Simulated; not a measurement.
# ZrGe2P4 monolayer: dipole of the cell against applied field, fitted and tested on a withheld row

System: ZrGe2P4 monolayer, 4 P, 2 Ge and 1 Zr in the cell. Cell as run: a = 3.681, b = 3.681, c = 27.721 Å, angles 90.0, 90.0, 120.0°, 7 atoms. From the study “ZrGe2P4 monolayer in a perpendicular field”.

Method: plane-wave DFT, PBE-D3(BJ), built-in PAW; response to a field along the normal, atoms held. The program's warnings: xc potential rough in thin density. Semilocal functionals give gaps that are too small, and excitons are not included. The field series itself is without spin-orbit coupling. The outer anions sit over the metal atoms, one of several polytypes of such layers and not the lowest for every compound.

The table, with one value held back:

| applied field (V/Å) | dipole of the cell (e·Å) |
| --- | --- |
| -0.3 | -0.2278 |
| -0.1 | -0.0759 |
| 0 | 0.0000 |
| 0.1 | ? |
| 0.5 | 0.3799 |

Fit the rows given and predict the dipole of the cell at applied field = 0.1 V/Å.

**Law.** In a weak field the induced dipole is proportional to the field, so the points should lie on a straight line whose intercept is the permanent dipole. In symbols, p = c0 + c1 F, with dipole of the cell in e·Å.

**Fit.** Least squares on 4 rows: the means are 0.025 for F and 0.01905 for the value; the sums about the means are Sxx = 0.3475 and Sxy = 0.263975. So c1 = Sxy/Sxx = 0.75964 and c0 = 0.01905 − c1 × 0.025 = 5.8993e-5.

| applied field (V/Å) | computed | fit | computed − fit |
| --- | --- | --- | --- |
| -0.3 | -0.2278 | -0.22783 | 0.00003 |
| -0.1 | -0.0759 | -0.07591 | 0.00001 |
| 0 | 0.0000 | 0.00006 | -0.00006 |
| 0.5 | 0.3799 | 0.37988 | 0.00002 |

The slope, 0.76 e Å²/V, is the response of the cell; times 14.40 eV Å it is a polarisability volume α of 10.9 Å³. Over the cell's area of 11.73 Å², 4πα/A = 11.7 Å, which in a slab model is d (1 − 1/ε).

**Prediction.** At applied field = 0.1 V/Å the law predicts 0.07602 e·Å. The computed value is 0.0759 e·Å, 0.00012 below the prediction. The row lies between fitted rows, so this is an interpolation. The miss is 3.5 times the rms residual of the fit, 0.00004.

Wall times in the study that this comes from, which may hold more runs than are used here (PBE-D3(BJ), ZrGe2P4, 7 atoms, k-mesh 18×18×1, cutoff 420 eV), all on 4 threads of Arm Neoverse V1, shared host:

| run | runs | wall time |
| --- | --- | --- |
| SCF, bands and DOS | 2 | 43 to 46 s each |
| SCF and bands | 3 | 26 to 27 s each |

[Hosts, paths, dates, database ids (printed as entryN), source tags and the programs' standing remarks are cut or masked in the printed files.]

[Maps of the electrostatic potential energy from the program leave out the sawtooth potential of an applied field or a dipole correction, so their vacuum need not be flat; planar profiles and work functions include it.]
